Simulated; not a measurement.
# CO on Sr(100): change of the work function, part 3 of 5

How does CO on the top site change the work function of Sr(100) as the layer fills?

Plane-wave DFT, PBE, built-in PAW (the session's first sound run).

So far, work function, upper face (eV): step 2 (the clean slab) 2.55; step 3 (38 atoms, coverage 0.111 ML, cell 3x3) 2.79.

## 4. Adsorbate added, k-mesh 4×4×1, coverage 0.25 ML

System of this step: CO/Sr(100). The cell holds 18 atoms: 16 Sr, 1 C and 1 O. Its edges and angles: a = 8.598 Å, b = 8.598 Å, c = 30.856 Å, α = 90.0°, β = 90.0°, γ = 90.0°. Vacuum lies along c.

Another coverage, to see how the dipoles act on each other as their distance changes.

File input.yaml:

```yaml
crystal:
  lattice:
    - [8.5984184592, 0.0, 0.0]
    - [0.0, 8.5984184592, 0.0]
    - [0.0, 0.0, 30.8557586455]
  atoms:
    - { symbol: Sr, position: [0.25, 0.25, 0.291679751] }
    - { symbol: Sr, position: [0.0, 0.0, 0.3902026892] }
    - { symbol: Sr, position: [0.25, 0.25, 0.4875566189] }
    - { symbol: Sr, position: [0.0, 0.0, 0.582897956] }
    - { symbol: Sr, position: [0.25, 0.75, 0.291679751] }
    - { symbol: Sr, position: [0.0, 0.5, 0.3902026892] }
    - { symbol: Sr, position: [0.25, 0.75, 0.4875566189] }
    - { symbol: Sr, position: [0.0, 0.5, 0.582897956] }
    - { symbol: Sr, position: [0.75, 0.25, 0.291679751] }
    - { symbol: Sr, position: [0.5, 0.0, 0.3902026892] }
    - { symbol: Sr, position: [0.75, 0.25, 0.4875566189] }
    - { symbol: Sr, position: [0.5, 0.0, 0.582897956] }
    - { symbol: Sr, position: [0.75, 0.75, 0.291679751] }
    - { symbol: Sr, position: [0.5, 0.5, 0.3902026892] }
    - { symbol: Sr, position: [0.75, 0.75, 0.4875566189] }
    - { symbol: Sr, position: [0.5, 0.5, 0.582897956] }
    - { symbol: C, position: [0.0, 0.0, 0.6707259699] }
    - { symbol: O, position: [0.0, 0.0, 0.708320249] }
kpoints:
  mp_grid: { grid: [4, 4, 1] }
hamiltonian:
  xc: pbe
scf:
  occupations: { method: fermi_dirac, width: 0.1 }
  convergence: { dr2_threshold: 1.0e-08 }
efield:
  axis: 3
  dipole_correction: true
  ramp_position: 0.97
  ramp_width: 0.06
relax:
  f_tol: 0.02
  max_steps: 60
  constraints: [{ sites: [0, 1, 4, 5, 8, 9, 12, 13] }]
output:
  bader: true
  dos: { projected: true, e_range: [-8, 4] }
  write_potential: true
  write_density: true
  volumetric_format: npy
  elf: true
```

Command:

```bash
$ dft run input.yaml --threads 4 --pin off --max-ram 12288MiB --backend cpu --events-out ev --progress --plain --runs-dir out
```

Numbers of over 12 decimals in the logs are rounded to 6 here.

Output:

```text
[...]
Crystal: 18 atoms, lattice volume = 2281.253 Å³
Basis set: ecut = 420 eV, 44679 PW (Γ), exchange–correlation on 120×120×432 points (8 copies of the dense FFT grid, shifted against one another)
Bands: 103, of which v1, the nominal top of the filled ones, is band 85 counted from 1 (84 counted from 0)
Symmetry: 8 space group operations
[...]
k-points: 6 of 16
[...]
SCF iter   1: F=—  HF=-57521.959516 eV  |F-HF|=—  |Δ(HF+E_count)|=         —  Δρ=2.84e-3  dr2=4.87e0  ethr=1.77e-3  p=-0.555 e·Å  D=-4.40e-2 V/Å  ΔV_dip=1.36 eV  dr2_dipole=2.45e0  V_vac-E_F(+/−)=3.64/2.28 eV  ⟨swp⟩=20.5  Hψ=4855  notcnv=0
[...]
SCF iter  11: F=-57521.736115 eV  HF=-57521.736115 eV  |F-HF|=2.89e-8  |Δ(HF+E_count)|=   8.10e-8  Δρ=4.73e-7  dr2=9.77e-9  ethr=5.88e-12  p=-0.222 e·Å  D=-1.76e-2 V/Å  ΔV_dip=0.54 eV  dr2_dipole=1.84e-10  V_vac-E_F(+/−)=3.10/2.56 eV  ⟨swp⟩=12.2  Hψ=5689  notcnv=0
SCF 1 converged in 11 iterations: F = -57521.736115 eV  dr2 = 9.77e-9
[...]
relax step   1: F+E_penalty+E_count = -57521.73611467 eV  Δ(F+E_penalty+E_count) = +0.000e0 eV  max|allowed force component| = 6.722e-1 eV/Å  Δτ_max = 0.0000 Å  (11 SCF iters, accepted)
[...]
SCF iter   9: F=-57521.740747 eV  HF=-57521.740747 eV  |F-HF|=1.34e-8  |Δ(HF+E_count)|=   1.69e-8  Δρ=2.07e-7  dr2=1.76e-9  ethr=5.88e-12  p=-0.211 e·Å  D=-1.67e-2 V/Å  ΔV_dip=0.52 eV  dr2_dipole=4.64e-12  V_vac-E_F(+/−)=3.07/2.56 eV  ⟨swp⟩=11.2  Hψ=4371  notcnv=0
SCF 2 converged in 9 iterations: F = -57521.740747 eV  dr2 = 1.76e-9
relax step   2: F+E_penalty+E_count = -57521.74074733 eV  Δ(F+E_penalty+E_count) = -4.633e-3 eV  max|allowed force component| = 1.539e-1 eV/Å  Δτ_max = 0.0216 Å  (9 SCF iters, accepted)
SCF iter   1: F=—  HF=-57521.741998 eV  |F-HF|=—  |Δ(HF+E_count)|=         —  Δρ=6.21e-4  dr2=1.38e-2  ethr=3.99e-4  p=-0.211 e·Å  D=-1.67e-2 V/Å  ΔV_dip=0.52 eV  dr2_dipole=4.84e-3  V_vac-E_F(+/−)=3.07/2.55 eV  ⟨swp⟩=2.3  Hψ=1225  notcnv=0
[...]
SCF iter   8: F=-57521.741771 eV  HF=-57521.741771 eV  |F-HF|=2.83e-8  |Δ(HF+E_count)|=   1.17e-7  Δρ=3.63e-7  dr2=6.98e-9  ethr=5.88e-12  p=-0.206 e·Å  D=-1.64e-2 V/Å  ΔV_dip=0.51 eV  dr2_dipole=1.42e-10  V_vac-E_F(+/−)=3.06/2.56 eV  ⟨swp⟩=10.3  Hψ=5716  notcnv=0
SCF 3 converged in 8 iterations: F = -57521.741771 eV  dr2 = 6.98e-9
relax step   3: F+E_penalty+E_count = -57521.74177140 eV  Δ(F+E_penalty+E_count) = -1.024e-3 eV  max|allowed force component| = 3.419e-2 eV/Å  Δτ_max = 0.0212 Å  (8 SCF iters, accepted)
SCF iter   1: F=—  HF=-57521.742094 eV  |F-HF|=—  |Δ(HF+E_count)|=         —  Δρ=3.99e-4  dr2=9.49e-4  ethr=1.76e-5  p=-0.206 e·Å  D=-1.64e-2 V/Å  ΔV_dip=0.51 eV  dr2_dipole=1.65e-6  V_vac-E_F(+/−)=3.06/2.56 eV  ⟨swp⟩=3.0  Hψ=1260  notcnv=0
[...]
SCF iter   8: F=-57521.741867 eV  HF=-57521.741867 eV  |F-HF|=1.16e-8  |Δ(HF+E_count)|=   2.80e-8  Δρ=2.10e-7  dr2=2.40e-9  ethr=5.88e-12  p=-0.206 e·Å  D=-1.63e-2 V/Å  ΔV_dip=0.50 eV  dr2_dipole=1.37e-10  V_vac-E_F(+/−)=3.06/2.56 eV  ⟨swp⟩=13.2  Hψ=5583  notcnv=0
SCF 4 converged in 8 iterations: F = -57521.741867 eV  dr2 = 2.40e-9
relax step   4: F+E_penalty+E_count = -57521.74186730 eV  Δ(F+E_penalty+E_count) = -9.590e-5 eV  max|allowed force component| = 1.859e-2 eV/Å  Δτ_max = 0.0108 Å  (8 SCF iters, accepted)
[...]
SCF converged after 8 iterations
Free energy (F): -57521.741867 eV
[...]
Internal energy: -57521.003228 eV  (E = F + TS)
E sigma→0 (E₀):  -57521.372548 eV
Entropy (-TS):   -0.738639 eV (-41.036 meV/atom)
Fermi energy:    0.374989 eV
Dipole field:    D = -0.016353 V/Å  (p = -0.206163 e·Å, saw-weighted, corrected)
Work function:   Φ+ = 3.0599 eV   Φ− = 2.5553 eV
[...]
--- Forces (eV/Å), atoms counted from 1 ---
  atom   1  Sr    -0.00020503    -0.00020503     0.08747875
  atom   2  Sr    -0.00000000     0.00000000    -0.07770102
  atom   3  Sr     0.00023279     0.00023279    -0.00009024
  atom   4  Sr     0.00000000     0.00000000     0.00320721
  atom   5  Sr    -0.00020503     0.00020503     0.08747875
  atom   6  Sr     0.00000000     0.00000000    -0.09120540
  atom   7  Sr     0.00023279    -0.00023279    -0.00009024
  atom   8  Sr    -0.00000000     0.00000000     0.00066017
  atom   9  Sr     0.00020503    -0.00020503     0.08747875
  atom  10  Sr     0.00000000     0.00000000    -0.09120540
  atom  11  Sr    -0.00023279     0.00023279    -0.00009024
  atom  12  Sr    -0.00000000     0.00000000     0.00066017
  atom  13  Sr     0.00020503     0.00020503     0.08747875
  atom  14  Sr    -0.00000000     0.00000000    -0.08906479
  atom  15  Sr    -0.00023279    -0.00023279    -0.00009024
  atom  16  Sr     0.00000000     0.00000000    -0.00057401
  atom  17  C     -0.00000000     0.00000000    -0.01858669
  atom  18  O      0.00000000     0.00000000     0.01424952
  max |Σ_I F_I| component: 6.20e-6 eV/Å
--- Band table (eV; the first three rows and the last of 6) ---
  k-point 0: bands = [... 81 lower, -0.0360, -0.0335, 0.3565, 0.4033, 0.4331, 0.4331, 0.5304, 0.5321, ... 14 higher]
  k-point 1: bands = [... 81 lower, -0.1381, -0.0253, 0.2823, 0.2993, 0.4393, 0.4531, 0.5328, 0.5347, ... 14 higher]
  k-point 2: bands = [... 81 lower, -0.0619, -0.0554, -0.0524, 0.0693, 0.4674, 0.5616, 0.5755, 0.6143, ... 14 higher]
  k-point 5: bands = [... 81 lower, 0.2723, 0.2723, 0.3275, 0.4019, 0.7876, 0.7876, 0.9609, 0.9834, ... 14 higher]
--- Relaxed structure (4 steps of the walk, 4 accepted, 0 SCFs on fresh bases) ---
  F+E_penalty+E_count = -57521.74186730 eV   max|allowed force component| = 1.859e-2 eV/Å
  atoms:
    - { symbol: Sr, position: [0.25, 0.25, 0.291680] }
    - { symbol: Sr, position: [0.0, 0.0, 0.3902026892] }
    - { symbol: Sr, position: [0.250749, 0.250749, 0.486938] }
    - { symbol: Sr, position: [0, 0.0, 0.581207] }
    - { symbol: Sr, position: [0.25, 0.750000, 0.291680] }
    - { symbol: Sr, position: [0.0, 0.5, 0.3902026892] }
    - { symbol: Sr, position: [0.250749, 0.749251, 0.486938] }
    - { symbol: Sr, position: [0, 0.5, 0.583601] }
    - { symbol: Sr, position: [0.750000, 0.25, 0.291680] }
    - { symbol: Sr, position: [0.5, 0.0, 0.3902026892] }
    - { symbol: Sr, position: [0.749251, 0.250749, 0.486938] }
    - { symbol: Sr, position: [0.5, 0.0, 0.583601] }
    - { symbol: Sr, position: [0.750000, 0.750000, 0.291680] }
    - { symbol: Sr, position: [0.5, 0.5, 0.3902026892] }
    - { symbol: Sr, position: [0.749251, 0.749251, 0.486938] }
    - { symbol: Sr, position: [0.5, 0.5, 0.582100] }
    - { symbol: C, position: [0, 0.0, 0.669892] }
    - { symbol: O, position: [0, 0.0, 0.707258] }
--- Bader charges: 18 sites ---
  site symbol  charge [e]  shift [e]
     0     Sr     -0.1429     0.0000
     1     Sr      0.1539     0.0000
     2     Sr      0.1288     0.0000
     3     Sr      0.2809     0.0000
     4     Sr     -0.1429     0.0000
     5     Sr      0.1352     0.0000
     6     Sr      0.1288     0.0000
     7     Sr     -0.1264     0.0000
     8     Sr     -0.1429     0.0000
     9     Sr      0.1352     0.0000
    10     Sr      0.1288     0.0000
    11     Sr     -0.1264     0.0000
    12     Sr     -0.1429     0.0000
    13     Sr      0.1528     0.0000
    14     Sr      0.1288     0.0000
    15     Sr     -0.1788     0.0000
    16      C      0.7581     0.0046
    17      O     -1.1279     0.0046
  estimated error of the sums over rays = 6.1e-4 e
```

Run time: 3.2 min. Hardware: 4 threads of Arm Neoverse V1, shared host; peak memory 4.6 GiB; 13 min of CPU time.

Relaxation path:

| step | energy less that of the first step (eV) | largest force component (eV/Å) |
| --- | --- | --- |
| 1 | 0.0000 | 0.6722 |
| 2 | -0.0046 | 0.1539 |
| 3 | -0.0057 | 0.0342 |
| 4 | -0.0058 | 0.0186 |

The run keeps the 8 symmetry operations that it works with, so distortions that break them were not tested.

The atoms that moved most (Å):

| atom | dx | dy | dz | length |
| --- | --- | --- | --- | --- |
| Sr4 | 0.000 | 0.000 | -0.052 | 0.052 |
| O18 | 0.000 | 0.000 | -0.033 | 0.033 |
| C17 | 0.000 | 0.000 | -0.026 | 0.026 |
| Sr16 | 0.000 | 0.000 | -0.025 | 0.025 |
| Sr12 | 0.000 | 0.000 | 0.022 | 0.022 |
| Sr8 | 0.000 | 0.000 | 0.022 | 0.022 |
| Sr3 | 0.006 | 0.006 | -0.019 | 0.021 |
| Sr11 | -0.006 | 0.006 | -0.019 | 0.021 |

Final coordinates:

```xyz
18
Lattice="8.5984 0.0000 0.0000 0.0000 8.5984 0.0000 0.0000 0.0000 30.8558" Properties=species:S:1:pos:R:3
Sr    2.1496    2.1496    9.0000
Sr    0.0000    0.0000   12.0400
Sr    2.1560    2.1560   15.0248
Sr    0.0000    0.0000   17.9336
Sr    2.1496    6.4488    9.0000
Sr    0.0000    4.2992   12.0400
Sr    2.1560    6.4424   15.0248
Sr    0.0000    4.2992   18.0075
Sr    6.4488    2.1496    9.0000
Sr    4.2992    0.0000   12.0400
Sr    6.4424    2.1560   15.0248
Sr    4.2992    0.0000   18.0075
Sr    6.4488    6.4488    9.0000
Sr    4.2992    4.2992   12.0400
Sr    6.4424    6.4424   15.0248
Sr    4.2992    4.2992   17.9611
C     0.0000    0.0000   20.6700
O     0.0000    0.0000   21.8230
```

This step gave:

| Item | Value |
| --- | --- |
| energy at zero smearing | -57521.3725 eV |
| work function, upper face | 3.060 eV |
| work function, lower face | 2.555 eV |
| dipole along the normal | -0.2062 e·Å |
| step between the vacuum levels | 0.5046 eV |

The density of states has structure finer than the step of the table below, so its rows give means over 0.25 eV, whole bins alone (the curve runs from -8 to 0.54 eV). Peaks (eV: height): -1.590: 27.8, -0.810: 25.9, -0.390: 26.3, -0.060: 28.7, 0.060: 55.0, 0.180: 47.8, 0.360: 67.6.

Table of density of states by energy, zero at the Fermi level; means over each step:

| energy (eV) | density of states (states/eV a cell) |
| --- | --- |
| -3.50 | 0.00388 |
| -3.25 | 2.03 |
| -3.00 | 2.50 |
| -2.75 | 5.01 |
| -2.50 | 5.92 |
| -2.25 | 2.17 |
| -2.00 | 11.6 |
| -1.75 | 2.62 |
| -1.50 | 14.5 |
| -1.25 | 10.6 |
| -1.00 | 15.0 |
| -0.75 | 13.9 |
| -0.50 | 16.8 |
| -0.25 | 13.9 |
| 0.00 | 22.7 |
| 0.25 | 30.8 |

Projected DOS per atom over height of the atomic layer and energy from the Fermi level. Layers: Sr4 Sr4 Sr4 Sr4 C O from below.

Ten even steps from '0' (0.0 states/eV) to '9' (4.0 states/eV), each cell a mean:
```
000062
000020
111100
211200
111100
111100
111100
000000
000000
000000
000000
000000
000000
000000
000000
000000
000000
000091
000000
000000
000000
000000
```
Columns: height of the atomic layer (Å) from 9 to 21.8 (not evenly spaced); rows upwards: energy from the Fermi level (eV) from -7.96 to 0.445.

Electrostatic potential energy in the ca plane at fractional y = 0.000, with atoms of Sr and C and O within 0.2 Å of it. With pseudopotentials it is smooth inside the atoms' cores, unlike the true potential.

Values in eV, 12 rows by 16 columns, each cell a mean:
```
 -2   3   3  -3 -39 -33  -2 -29 -29  -8   4   3   3   3   3   3
  1   3   3   1  -7  -6   1   0   1   3   4   3   3   3   3   3
  2   2   2   2   1   1   2   3   3   3   3   3   3   3   3   3
  2   2   2   2   0   0   2   3   3   3   3   3   3   3   3   3
  0   3   3   0 -14 -14  -1   2   3   3   3   3   3   3   3   3
 -2   3   3  -2 -42 -41  -4   2   3   3   3   3   3   3   3   3
 -2   3   3  -2 -37 -36  -3   2   3   3   3   3   3   3   3   3
  1   3   3   1  -6  -7   0   2   3   3   3   3   3   3   3   3
  2   2   2   2   1   1   2   3   3   3   3   3   3   3   3   3
  2   2   2   2   0   0   2   3   3   3   3   3   3   3   3   3
  0   3   3   0 -14 -12   0  -3  -2   2   4   3   3   3   3   3
 -2   3   3  -3 -44 -38  -3 -39 -41 -13   4   3   3   3   3   3
```
Columns run along c (16.0 Å, from fractional 0.43 to 0.95 of the cell; values clipped at the 3rd and 97th percentile), rows up along a (8.6 Å). Atoms in or near the plane, at fractional coordinates: Sr at (0.58, 0.00), Sr at (0.58, 0.50), C at (0.67, 0.00), O at (0.71, 0.00).

Valence density in the ca plane at fractional y = 0.000, with atoms of Sr and C and O within 0.2 Å of it. It is the smooth field of the valence electrons, not physical close to the nuclei.

Ten steps, logarithmic in the rise over the least value, from '0' (0.0 e/Å³) to '9' (7.1 e/Å³), each cell a mean:
```
67777411000001125777742356678984100000000000
46765311000001124677531245556653100000000000
23443111000011112344311122223321000000000000
11111110000111111111100011111000000000000000
11111000000111111111000000000000000000000000
00000000000011111110000000000000000000000000
11111000000011111111000000000000000000000000
11111110000011111111100000000000000000000000
23443111000011112344310000000000000000000000
46775311000001113677631000000000000000000000
67777411000001125777752000000000000000000000
67777411000001125777752000000000000000000000
57776311000001124677641000000000000000000000
35654211000011112466421000000000000000000000
12322110000011111222210000000000000000000000
11111100000011111111100000000000000000000000
01110000000011111111000000000000000000000000
01110000000111111110000000000000000000000000
11111100000111111111100000000000000000000000
12322110000011111233210111211110000000000000
35654211000001113565421234444442000000000000
57776311000001125777642356667874100000000000
67777411000001136777752467789985200000000000
```
Columns run along c (16.0 Å, from fractional 0.37 to 0.89 of the cell), rows up along a (8.6 Å). Atoms in or near the plane, at fractional coordinates: Sr at (0.39, 0.00), Sr at (0.58, 0.00), Sr at (0.39, 0.50), Sr at (0.58, 0.50), C at (0.67, 0.00), O at (0.71, 0.00).

ELF in the ca plane at fractional y = 0.000, with atoms of Sr and C and O within 0.2 Å of it. It is the smooth field of the valence electrons, not physical close to the nuclei.

Ten even steps from '0' (0.00) to '9' (0.95), each cell a mean:
```
31356665204873684289638669862000000000000000
11356665302788872179866788741000000000000000
02455555410256530047754466521000000000000000
13554445531111100013321122210000000000000000
34443334554321111100100000000000000000000000
45443334555543333210000000000000000000000000
34443334554321122221000000000000000000000000
13454445542111100111100000000000000000000000
02455555420256641001110000000000000000000000
11356666411688884100110000000000000000000000
31356666313873587200110000000000000000000000
31256665313861487200110000000000000000000000
21356666312787786100110000000000000000000000
11456665410478862001110000000000000000000000
12455555531123310011100000000000000000000000
24444344543211111221000000000000000000000000
45443334555443333211000000000000000000000000
45443334555433222110000000000000000000000000
24544445543111100011211111100000000000000000
12455555421123310035642344310000000000000000
11456665311578851169865677631000000000000000
21356665203887883289757789852000000000000000
31256665205951584299518558963000000000000000
```
Columns run along c (16.0 Å, from fractional 0.43 to 0.95 of the cell), rows up along a (8.6 Å). Atoms in or near the plane, at fractional coordinates: Sr at (0.58, 0.00), Sr at (0.58, 0.50), C at (0.67, 0.00), O at (0.71, 0.00).

The relaxation took 4 steps and lowered the energy by 0.0058 eV; the largest force on the free atoms ends at 0.019 eV/Å.

By hand: a sheet of dipoles makes a step −p/(ε₀A) in the electron's potential. With e/ε₀ = 180.95 V·Å, p = -0.2062 e·Å and A = 73.93 Å², that is −180.95 × (-0.2062) / 73.93 = +0.505 eV, and the two vacuum levels of the run differ by +0.505 eV.

The covered face has 3.06 eV, +0.51 eV against the clean one; the bare back face has moved by -0.01 eV, a measure of how thin the slab is.

## 5. Adsorbate added, k-mesh 4×4×1, coverage 0.5 ML

System of this step: CO/Sr(100). The cell holds 20 atoms: 16 Sr, 2 C and 2 O. Its edges and angles: a = 8.598 Å, b = 8.598 Å, c = 30.856 Å, α = 90.0°, β = 90.0°, γ = 90.0°. Vacuum lies along c.

Another coverage, to see how the dipoles act on each other as their distance changes.

input.yaml: that of step 4 with these lines changed.

```diff
@@ -23,3 +23,5 @@
     - { symbol: C, position: [0.0, 0.0, 0.6707259699] }
+    - { symbol: C, position: [0.5, 0.5, 0.6707259699] }
     - { symbol: O, position: [0.0, 0.0, 0.708320249] }
+    - { symbol: O, position: [0.5, 0.5, 0.708320249] }
 kpoints:
@@ -46,2 +48 @@
   volumetric_format: npy
-  elf: true
```

Output:

```text
[...]
Crystal: 20 atoms, lattice volume = 2281.253 Å³
Basis set: ecut = 420 eV, 44679 PW (Γ), exchange–correlation on 120×120×432 points (8 copies of the dense FFT grid, shifted against one another)
Bands: 110, of which v1, the nominal top of the filled ones, is band 90 counted from 1 (89 counted from 0)
Symmetry: 16 space group operations
[...]
2     Sr      0.1108     0.0000
     3     Sr      0.2180     0.0000
     4     Sr     -0.1432     0.0000
     5     Sr      0.1212     0.0000
     6     Sr      0.1108     0.0000
     7     Sr     -0.0941     0.0000
[...]
16      C      0.7821     0.0048
    17      C      0.7821     0.0048
    18      O     -1.1191     0.0048
    19      O     -1.1191     0.0048
  estimated error of the sums over rays = 5.6e-4 e
[key lines of the parts left out:]
SCF converged after 8 iterations
Free energy (F): -58338.762266 eV
Fermi energy:    0.332370 eV
Dipole field:    D = -0.028220 V/Å  (p = -0.355774 e·Å, saw-weighted, corrected)
Work function:   Φ+ = 3.4248 eV   Φ− = 2.5540 eV
```

Wall time 4 min (4 threads); peak memory 4.9 GiB.

Relaxation path:

| step | energy less that of the first step (eV) | largest force component (eV/Å) |
| --- | --- | --- |
| 1 | 0.0000 | 0.9954 |
| 2 | -0.0183 | 0.1930 |
| 3 | -0.0215 | 0.0519 |
| 4 | -0.0220 | 0.0128 |

Forces are held to the 16 operations that the run works with; a distortion that breaks them can't arise in this run.

The atoms that moved most (Å):

| atom | dx | dy | dz | length |
| --- | --- | --- | --- | --- |
| Sr8 | 0.000 | 0.000 | 0.083 | 0.083 |
| Sr12 | 0.000 | 0.000 | 0.083 | 0.083 |
| Sr16 | 0.000 | 0.000 | -0.044 | 0.044 |
| Sr4 | 0.000 | 0.000 | -0.044 | 0.044 |
| O19 | 0.000 | 0.000 | -0.016 | 0.016 |
| O20 | 0.000 | 0.000 | -0.016 | 0.016 |
| Sr11 | 0.000 | 0.000 | -0.015 | 0.015 |
| Sr15 | 0.000 | 0.000 | -0.015 | 0.015 |

Final coordinates:

```xyz
20
Lattice="8.5984 0.0000 0.0000 0.0000 8.5984 0.0000 0.0000 0.0000 30.8558" Properties=species:S:1:pos:R:3
Sr    2.1496    2.1496    9.0000
Sr    0.0000    0.0000   12.0400
Sr    2.1496    2.1496   15.0294
Sr    0.0000    0.0000   17.9422
Sr    2.1496    6.4488    9.0000
Sr    0.0000    4.2992   12.0400
Sr    2.1496    6.4488   15.0294
Sr    0.0000    4.2992   18.0692
Sr    6.4488    2.1496    9.0000
Sr    4.2992    0.0000   12.0400
Sr    6.4488    2.1496   15.0294
Sr    4.2992    0.0000   18.0692
Sr    6.4488    6.4488    9.0000
Sr    4.2992    4.2992   12.0400
Sr    6.4488    6.4488   15.0294
Sr    4.2992    4.2992   17.9422
C     0.0000    0.0000   20.6891
C     4.2992    4.2992   20.6891
O     0.0000    0.0000   21.8394
O     4.2992    4.2992   21.8394
```

The relaxation took 4 steps and lowered the energy by 0.022 eV; the largest force on the free atoms ends at 0.013 eV/Å.

The covered face has 3.42 eV, +0.87 eV against the clean one; the bare back face has moved by -0.01 eV, a measure of how thin the slab is.

(Part 3 of 5 ends here.)

[Logs are printed without paths, hosts, clocks, repeated set-up lines and the standing remarks that a program may print on its own settings, such as how far it seeks lower states.]

[Hosts, paths, dates, database ids (printed as entryN), source tags and the programs' standing remarks are cut or masked in the printed files.]

[Maps of the electrostatic potential energy from the program leave out the sawtooth potential of an applied field or a dipole correction, so their vacuum need not be flat; planar profiles and work functions include it.]

[The density of states shown here was stored with 400 of the rows of the run's finer table, so its peaks can read low, often by over a quarter, or be missed, and its means over a window can be off by a tenth or more.]
